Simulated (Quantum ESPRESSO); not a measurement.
# CuSiO3: parallel and opposed starts

A self-consistent run ends on one state, which hangs on the start. Several orders of CuSiO3 are started in Quantum ESPRESSO and their energies compared.

Main program and level: Quantum ESPRESSO 7.5; LDA with U = 6 eV on Cu d (ortho-atomic projectors); plane waves with GBRV 1.5 LDA potentials, no spin-orbit coupling.

**1. Starting point**

Symmetry: Pmma, No. 51, orthorhombic system. The conventional cell has a = 8.958 Å, b = 2.860 Å, c = 4.918 Å, α = 90.00°, β = 90.00°, γ = 90.00°. Nearest to Si lie 4 O at 1.64 to 1.67 Å. Nearest to Cu lie 4 O at 1.93 Å. Nearest to O lie 1 Si at 1.64 Å and 2 Cu at 1.93 Å. Nearest to O lie 2 Si at 1.67 Å. Farther neighbours and most contacts between anions are not listed.

As a file:

```cif
data_structure
_symmetry_space_group_name_H-M 'Pmma'
_symmetry_Int_Tables_number 51
_cell_length_a 8.9581
_cell_length_b 2.8603
_cell_length_c 4.9182
_cell_angle_alpha 90.000
_cell_angle_beta 90.000
_cell_angle_gamma 90.000
_cell_volume 126.02
loop_
_atom_site_label
_atom_site_type_symbol
_atom_site_symmetry_multiplicity
_atom_site_Wyckoff_symbol
_atom_site_fract_x
_atom_site_fract_y
_atom_site_fract_z
_atom_site_occupancy
Si1 Si 2 f 0.75000 0.50000 0.87786 1
Cu1 Cu 2 c 0.50000 0.00000 0.50000 1
O1 O 4 j 0.59725 0.50000 0.69566 1
O2 O 2 e 0.25000 0.00000 0.94523 1
```

The cell comes from Materials Project 2023-11-01, a database of computed structures, and need not be the stable phase.

**2. Run 1, typed as ferro ++**

The signs are those of the starting moments on the seeded atoms, the atoms that are given a moment.

pw.in reads:

```
&CONTROL
  calculation = 'scf'
  prefix = 'pwscf'
  outdir = './tmp'
  pseudo_dir = './pseudo'
  disk_io = 'nowf'
/
&SYSTEM
  ibrav = 0
  nat = 10
  ntyp = 3
  ecutwfc = 40
  ecutrho = 280
  nbnd = 56
  occupations = 'smearing'
  smearing = 'fd'
  degauss = 0.00367493
  nspin = 2
  starting_magnetization(1) = 0
  starting_magnetization(2) = 0.0526
  starting_magnetization(3) = 0
/
&ELECTRONS
  conv_thr = 2d-08
  electron_maxstep = 150
  mixing_beta = 0.3
/
ATOMIC_SPECIES
Si     28.0850 si_lda_v1.uspp.F.UPF
Cu     63.5460 cu_lda_v1.2.uspp.F.UPF
O      15.9990 o_lda_v1.2.uspp.F.UPF
CELL_PARAMETERS angstrom
   8.9581390000    0.0000000000    0.0000000000
   0.0000000000    2.8602530000    0.0000000000
   0.0000000000    0.0000000000    4.9182360000
ATOMIC_POSITIONS crystal
Si      0.7500000000    0.5000000000    0.8778590000
Si      0.2500000000    0.5000000000    0.1221410000
Cu      0.5000000000    0.0000000000    0.5000000000
Cu      0.0000000000    0.0000000000    0.5000000000
O       0.5972540000    0.5000000000    0.6956570000
O       0.4027460000    0.5000000000    0.3043430000
O       0.9027460000    0.5000000000    0.6956570000
O       0.0972540000    0.5000000000    0.3043430000
O       0.2500000000    0.0000000000    0.9452320000
O       0.7500000000    0.0000000000    0.0547680000
K_POINTS automatic
2 8 4 0 0 0
HUBBARD {ortho-atomic}
U Cu-3d 6.0000
```

The run is started by

```console
$ OMP_NUM_THREADS=1 mpirun -n 4 pw.x -nk 4 -in pw.in > pw.out
```

What it wrote:

```text
Program PWSCF v.7.5 starts

     Message from routine setup:
     using ibrav=0 with symmetry is DISCOURAGED, use correct ibrav instead

     K-points division:     npool     =       4
     Subspace diagonalization in iterative solution of the eigenvalue problem:

     G-vector sticks info
     --------------------
     sticks:   dense  smooth     PW     G-vecs:    dense   smooth      PW
     Sum        2047    1161    357                67303    29045    4961

     Using Slab Decomposition

     bravais-lattice index     =            0
     lattice parameter (alat)  =      16.9284  a.u.
     unit-cell volume          =     850.4097 (a.u.)^3
     number of atoms/cell      =           10
     number of atomic types    =            3
     number of electrons       =        82.00
     number of Kohn-Sham states=           56
     kinetic-energy cutoff     =      40.0000  Ry
     charge density cutoff     =     280.0000  Ry
     scf convergence threshold =      2.0E-08
     mixing beta               =       0.3000
     number of iterations used =            8  plain     mixing
     Exchange-correlation= SLA  PZ   NOGX NOGC
                           (   1   1   0   0   0   0   0)
     Hubbard projectors: ortho-atomic
     Hubbard parameters of DFT+U (Dudarev formulation) in eV:
     U(Cu-3d) =  6.0000

     Internal variables: lda_plus_u =T, lda_plus_u_kind = 0

     Internal variables: orbital_resolved =F, hub_pot_fix =F, apply_U = F

     celldm(1)=  16.928429  celldm(2)=   0.000000  celldm(3)=   0.000000
     celldm(4)=   0.000000  celldm(5)=   0.000000  celldm(6)=   0.000000

     crystal axes: (cart. coord. in units of alat)
               a(1) = (   1.000000   0.000000   0.000000 )
               a(2) = (   0.000000   0.319291   0.000000 )
               a(3) = (   0.000000   0.000000   0.549024 )

     reciprocal axes: (cart. coord. in units 2 pi/alat)
               b(1) = (  1.000000  0.000000  0.000000 )
               b(2) = (  0.000000  3.131939  0.000000 )
               b(3) = (  0.000000  0.000000  1.821413 )

     PseudoPot. # 1 for Si read from file:
     si_lda_v1.uspp.F.UPF
     Pseudo is Ultrasoft + core correction, Zval =  4.0
     Generated by new atomic code, or converted to UPF format
     Using radial grid of  899 points,  6 beta functions with:
                l(1) =   0
                l(2) =   0
                l(3) =   1
                l(4) =   1
                l(5) =   2
                l(6) =   2
     Q(r) pseudized with  8 coefficients,  rinner =    0.900   0.900   0.900
                                                       0.900   0.900

     PseudoPot. # 2 for Cu read from file:
     cu_lda_v1.2.uspp.F.UPF
     Pseudo is Ultrasoft + core correction, Zval = 19.0
     Generated by new atomic code, or converted to UPF format
     Using radial grid of  867 points,  6 beta functions with:
                l(1) =   0
                l(2) =   0
                l(3) =   1
                l(4) =   1
                l(5) =   2
                l(6) =   2
     Q(r) pseudized with  8 coefficients,  rinner =    1.150   1.150   1.150
                                                       1.150   1.150

     PseudoPot. # 3 for O  read from file:
     o_lda_v1.2.uspp.F.UPF
     Pseudo is Ultrasoft + core correction, Zval =  6.0
     Generated by new atomic code, or converted to UPF format
     Using radial grid of  737 points,  5 beta functions with:
                l(1) =   0
                l(2) =   0
                l(3) =   1
                l(4) =   1
                l(5) =   2
     Q(r) pseudized with  8 coefficients,  rinner =    0.900   0.900   0.900
                                                       0.900   0.900

     atomic species   valence    mass     pseudopotential
     Si                4.00    28.08500     Si( 1.00)
     Cu               19.00    63.54600     Cu( 1.00)
     O                 6.00    15.99900     O ( 1.00)

     Starting magnetic structure
     atomic species   magnetization
     Si              0.000
     Cu              0.053
     O               0.000

      8 Sym. Ops., with inversion, found ( 4 have fractional translation)

   Cartesian axes

     site n.     atom                  positions (alat units)
         1        Si     tau(   1) = (   0.7500000   0.1596455   0.4819659  )
         2        Si     tau(   2) = (   0.2500000   0.1596455   0.0670584  )
         3        Cu     tau(   3) = (   0.5000000   0.0000000   0.2745122  )
         4        Cu     tau(   4) = (   0.0000000   0.0000000   0.2745122  )
         5        O      tau(   5) = (   0.5972540   0.1596455   0.3819326  )
         6        O      tau(   6) = (   0.4027460   0.1596455   0.1670917  )
         7        O      tau(   7) = (   0.9027460   0.1596455   0.3819326  )
         8        O      tau(   8) = (   0.0972540   0.1596455   0.1670917  )
         9        O      tau(   9) = (   0.2500000   0.0000000   0.5189553  )
        10        O      tau(  10) = (   0.7500000   0.0000000   0.0300690  )

     number of k points=    30  Fermi-Dirac smearing, width (Ry)=  0.0037
                       cart. coord. in units 2pi/alat
        k(    1) = (   0.0000000   0.0000000   0.0000000), wk =   0.0156250
        k(    2) = (   0.0000000   0.0000000   0.4553533), wk =   0.0312500
        k(    3) = (   0.0000000   0.0000000  -0.9107065), wk =   0.0156250
        k(    4) = (   0.0000000   0.3914924   0.0000000), wk =   0.0312500
        k(    5) = (   0.0000000   0.3914924   0.4553533), wk =   0.0625000
        [... 25 further k-points ...]

     Dense  grid:    67303 G-vectors     FFT dimensions: (  96,  30,  50)

     Smooth grid:    29045 G-vectors     FFT dimensions: (  72,  24,  40)

     Check: negative core charge=   -0.000002
     Generating pointlists ...
     new r_m :   0.0753 (alat units)  1.2750 (a.u.) for type    1
     new r_m :   0.0889 (alat units)  1.5055 (a.u.) for type    2
     new r_m :   0.0753 (alat units)  1.2750 (a.u.) for type    3

     Initial potential from superposition of free atoms

     starting charge      79.9988, renormalised to      82.0000

     STARTING HUBBARD OCCUPATIONS:

     =================== HUBBARD OCCUPATIONS ===================
     ------------------------ ATOM    3 ------------------------
     Tr[ns(  3)] (up, down, total) =   5.00000  3.00000  8.00000
     Atomic magnetic moment for atom   3 =   2.00000
     [... lines left out ...]
     ------------------------ ATOM    4 ------------------------
     Tr[ns(  4)] (up, down, total) =   5.00000  3.00000  8.00000
     Atomic magnetic moment for atom   4 =   2.00000
     [... lines left out ...]
     Number of occupied Hubbard levels =   16.0000

     Atomic wfc used for Hubbard projectors are orthogonalized

     Starting wfcs are   58 randomized atomic wfcs

     Self-consistent Calculation

     iteration #  1     ecut=    40.00 Ry     beta= 0.30
     Davidson diagonalization with overlap
     ethr =  1.00E-02,  avg # of iterations =  4.8

     =================== HUBBARD OCCUPATIONS ===================
     ------------------------ ATOM    3 ------------------------
     Tr[ns(  3)] (up, down, total) =   4.94648  4.22490  9.17138
     Atomic magnetic moment for atom   3 =   0.72158
     [... lines left out ...]
     ------------------------ ATOM    4 ------------------------
     Tr[ns(  4)] (up, down, total) =   4.94648  4.22490  9.17138
     Atomic magnetic moment for atom   4 =   0.72158
     [... lines left out ...]
     Number of occupied Hubbard levels =   18.3428

     total energy              =   -1020.26861580 Ry
     estimated scf accuracy    <       1.13762386 Ry

     total magnetization       =     2.00 Bohr mag/cell
     absolute magnetization    =     2.18 Bohr mag/cell

     iteration #  2     ecut=    40.00 Ry     beta= 0.30
     Davidson diagonalization with overlap
     ethr =  1.39E-03,  avg # of iterations =  2.4

     total energy              =   -1020.37707237 Ry
     estimated scf accuracy    <       0.14770831 Ry

     total magnetization       =     2.00 Bohr mag/cell
     absolute magnetization    =     2.10 Bohr mag/cell

     iteration #  3     ecut=    40.00 Ry     beta= 0.30
     Davidson diagonalization with overlap
     ethr =  1.80E-04,  avg # of iterations =  5.2

     total energy              =   -1020.38063966 Ry
     estimated scf accuracy    <       0.04153034 Ry

     total magnetization       =     2.00 Bohr mag/cell
     absolute magnetization    =     2.11 Bohr mag/cell

     [... further iterations left out ...]

     iteration # 11     ecut=    40.00 Ry     beta= 0.30
     Davidson diagonalization with overlap
     ethr =  9.93E-10,  avg # of iterations =  2.4

     total energy              =   -1020.38400251 Ry
     estimated scf accuracy    <       0.00000008 Ry

     total magnetization       =     2.00 Bohr mag/cell
     absolute magnetization    =     2.15 Bohr mag/cell

     iteration # 12     ecut=    40.00 Ry     beta= 0.30
     Davidson diagonalization with overlap
     ethr =  1.03E-10,  avg # of iterations =  3.5

     total energy              =   -1020.38400256 Ry
     estimated scf accuracy    <       0.00000007 Ry

     total magnetization       =     2.00 Bohr mag/cell
     absolute magnetization    =     2.15 Bohr mag/cell

     iteration # 13     ecut=    40.00 Ry     beta= 0.30
     Davidson diagonalization with overlap
     ethr =  8.81E-11,  avg # of iterations =  1.4

     total energy              =   -1020.38400256 Ry
     estimated scf accuracy    <       0.00000004 Ry

     total magnetization       =     2.00 Bohr mag/cell
     absolute magnetization    =     2.15 Bohr mag/cell

     iteration # 14     ecut=    40.00 Ry     beta= 0.30
     Davidson diagonalization with overlap
     ethr =  4.28E-11,  avg # of iterations =  2.3

     Magnetic moment per site  (integrated on atomic sphere of radius R)
     atom   1 (R=0.075)  charge=  0.5733  magn=  0.0043
     atom   2 (R=0.075)  charge=  0.5733  magn=  0.0043
     atom   3 (R=0.089)  charge= 16.3549  magn=  0.7222
     atom   4 (R=0.089)  charge= 16.3549  magn=  0.7222
     atom   5 (R=0.075)  charge=  4.5510  magn=  0.1069
     atom   6 (R=0.075)  charge=  4.5510  magn=  0.1069
     atom   7 (R=0.075)  charge=  4.5510  magn=  0.1069
     atom   8 (R=0.075)  charge=  4.5510  magn=  0.1069
     atom   9 (R=0.075)  charge=  4.5818  magn=  0.0148
     atom  10 (R=0.075)  charge=  4.5818  magn=  0.0148

     End of self-consistent calculation

     =================== HUBBARD OCCUPATIONS ===================
     ------------------------ ATOM    3 ------------------------
     Tr[ns(  3)] (up, down, total) =   4.94667  4.24020  9.18687
     Atomic magnetic moment for atom   3 =   0.70647
     [... lines left out ...]
     ------------------------ ATOM    4 ------------------------
     Tr[ns(  4)] (up, down, total) =   4.94667  4.24020  9.18687
     Atomic magnetic moment for atom   4 =   0.70647
     [... lines left out ...]
     Number of occupied Hubbard levels =   18.3737

     [... lines left out ...]
     the Fermi energy is     5.8938 ev

!    total energy              =   -1020.38400257 Ry
     estimated scf accuracy    <          5.7E-09 Ry
     smearing contrib. (-TS)   =      -0.00000000 Ry
     internal energy E=F+TS    =   -1020.38400257 Ry

     The total energy is F=E-TS. E is the sum of the following terms:
     one-electron contribution =    -933.23569062 Ry
     hartree contribution      =     501.84676678 Ry
     xc contribution           =    -128.66949192 Ry
     ewald contribution        =    -460.46725011 Ry
     Hubbard energy            =       0.14166329 Ry

     total magnetization       =     2.00 Bohr mag/cell
     absolute magnetization    =     2.15 Bohr mag/cell

     convergence has been achieved in  14 iterations

=------------------------------------------------------------------------------=
   JOB DONE.
=------------------------------------------------------------------------------=
```

Wall time 47 s (4 MPI ranks of Intel Xeon 6975P-C (Granite Rapids), shared host); peak memory 0.76 GiB.

Spin moment in the atom's sphere by atom:

| atom | spin moment in the atom's sphere (μB) |
| --- | --- |
| Si1 | 0.004 |
| Si2 | 0.004 |
| Cu3 | 0.722 |
| Cu4 | 0.722 |
| O5 | 0.107 |
| O6 | 0.107 |
| O7 | 0.107 |
| O8 | 0.107 |
| O9 | 0.015 |
| O10 | 0.015 |

Numbers from this step:

```
smearing term TS       : 7.28e-9 eV
magnetization          : 2 μB
absolute magnetization : 2.147 μB
final state            : ferromagnetic
```

Spin density in the ac plane at fractional y = 0.500, with atoms of Si and O within 0.2 Å of it.

Ten even steps from '_' (0.00 e/Å³) to '@' (0.24 e/Å³), each cell a mean:
```
__________________________________________________
__________________________________________________
______________________________..____________..____
__________________________..++**..________..****..
__________________________..**++____________++**..
____________________________....____________....__
__________________________________________________
__::==..__________..==::__________________________
__==@@--__________::@@==__________________________
__..--::__________::--..__________________________
__________________________________________________
__________________________________________________
__________________________________________________
```
Columns run along a (9.0 Å), rows up along c (4.9 Å). Atoms in or near the plane, at fractional coordinates: Si at (0.75, 0.88), Si at (0.25, 0.12), O at (0.60, 0.70), O at (0.40, 0.30), O at (0.90, 0.70), O at (0.10, 0.30).

Valence density in the ac plane at fractional y = 0.500, with atoms of Si and O within 0.2 Å of it. It is the smooth field of the valence electrons, not physical close to the nuclei.

Ten even steps from '_' (0.0 e/Å³) to '@' (6.6 e/Å³), each cell a mean:
```
__________________________________________________
______________________________....__....__....____
__________________________..==++::..____..::++==..
__________________________::%%@@++..____..==@@%%::
__________________________::**##--________--##**::
____________________________..::..________..::..__
__________________________________________________
__::==--..______..--==::__________________________
..++@@##::______::##@@++..________________________
__==%%**::______::**%%==__________________________
__..::::..______..::::..__________________________
____________..____________________________________
__________________________________________________
```
Columns run along a (9.0 Å), rows up along c (4.9 Å). Atoms in or near the plane, at fractional coordinates: Si at (0.75, 0.88), Si at (0.25, 0.12), O at (0.60, 0.70), O at (0.40, 0.30), O at (0.90, 0.70), O at (0.10, 0.30).

(Continued in part 2 of 2.)

[Logs and program files are shortened in this print: banners, set-up blocks, solver, clock and traceback lines can be left out without a mark of their own.]

[Logs are printed without paths, hosts, clocks, repeated set-up lines and the standing remarks that a program may print on its own settings, such as how far it seeks lower states.]

[Hosts, paths, dates, database ids (printed as entryN), source tags and the programs' standing remarks are cut or masked in the printed files.]

[Where a cell is said to come from a database of computed structures, the database is the Materials Project.]
